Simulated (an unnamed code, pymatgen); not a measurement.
# An unknown phase: cell and symmetry from its lines

Radiation: neutrons of λ = 1.594 Å. One phase. Its formula is TlCuIF. Its calculated density is 4.79 g/cm³.

Calculated pattern (pymatgen): kinematic powder neutron diffraction, constant wavelength, bound coherent scattering lengths of natural elements, Lorentz factor 1/(sin² θ cos θ), nuclear scattering alone, no thermal factor. Listed are lines of intensity 0.1 or more between 0° and 85°, the first 20.

2θ in degrees (relative intensity): 17.016 (0.5), 24.155 (100), 25.292 (7.5), 34.423 (51), 37.657 (22), 38.638 (0.2), 41.591 (0.2), 43.195 (5.6), 45.241 (63), 49.476 (27), 51.934 (50), 55.055 (0.2), 55.792 (44), 56.365 (1.8), 60.823 (1.6), 63.803 (36), 67.741 (2.7), 69.274 (64), 71.796 (2.5), 72.571 (15)

Find the lattice, the cell and the symmetry.

A cell with tetragonal axes accounts for every line: 1/d² = (h² + k²)/a² + l²/c². Least squares over the listed lines gives 1/a² = 0.034461 and 1/c² = 0.040993 Å⁻².

```
2θ (°)  1/d² obs  hkl  1/d² calc
17.016   0.03446  100    0.03446
24.155   0.06892  110    0.06892
25.292   0.07545  101    0.07545
34.423   0.13784  200    0.13784
37.657   0.16398  002    0.16397
38.638   0.17230  210    0.17230
41.591   0.19844  102    0.19843
43.195   0.21329  211    0.21330
45.241   0.23289  112    0.23289
49.476   0.27568  220    0.27568
51.934   0.30182  202    0.30182
55.055   0.33628  212    0.33628
55.792   0.34461  310    0.34461
56.365   0.35114  301    0.35114
60.823   0.40340  103    0.40340
63.803   0.43965  222    0.43966
67.741   0.48898  321    0.48898
69.274   0.50857  312    0.50858
71.796   0.54124  213    0.54124
72.571   0.55137  400    0.55137
```

Cell: a = 5.3869 Å, c = 4.9391 Å; volume 143.3 Å³.

In the true structure no condition holds for general hkl: the lattice is primitive. The space group sets no further condition on zones or rows. Absences alone leave P4, P-4, P4/m, P422, P4mm, P-42m, P-4m2 and P4/mmm; intensities must choose among them. The listed lines don't settle it: they also obey conditions that the true group lacks (for one, hhl: l=2n), since the lines that break them are weak, overlapped or out of range. Groups such as P4_2mc, P-42c, P4_2/mmc, P4_2, P4_2/m and P4_222, each with conditions of its own, can't be excluded from this list.

Z = ρV/(1.6605 M) = 4.79 × 143.3/(1.6605 × 413.83) = 1.00, so Z = 1.

The structure behind the pattern is TlCuIF in P4/mmm (no. 123):

| site | atom | x | y | z |
| --- | --- | --- | --- | --- |
| 1a | Tl | 0 | 0 | 0 |
| 1c | I | 1/2 | 1/2 | 0 |
| 1d | Cu | 1/2 | 1/2 | 1/2 |
| 1b | F | 0 | 0 | 1/2 |

The structure is made up (other elements in a known structure type) and was relaxed with DFT (PBE) in that symmetry; it need not be stable.

Run times and hardware (TlCuIF), all on 4 threads of Intel Xeon Platinum 8375C at 2.90GHz (Ice Lake), shared host:

| program | run | level | atoms | k-mesh | cutoff | wall time |
| --- | --- | --- | --- | --- | --- | --- |
| pymatgen | neutron powder pattern | – | – | – | – | 1.2 s |
| unnamed code | cell relaxation | PBE, spin-polarised | 4 | 6×6×4 | 420 eV | 57 s |

[Logs are printed without paths, hosts, clocks, repeated set-up lines and the standing remarks that a program may print on its own settings, such as how far it seeks lower states.]

[A formula made up here can match a known compound.]
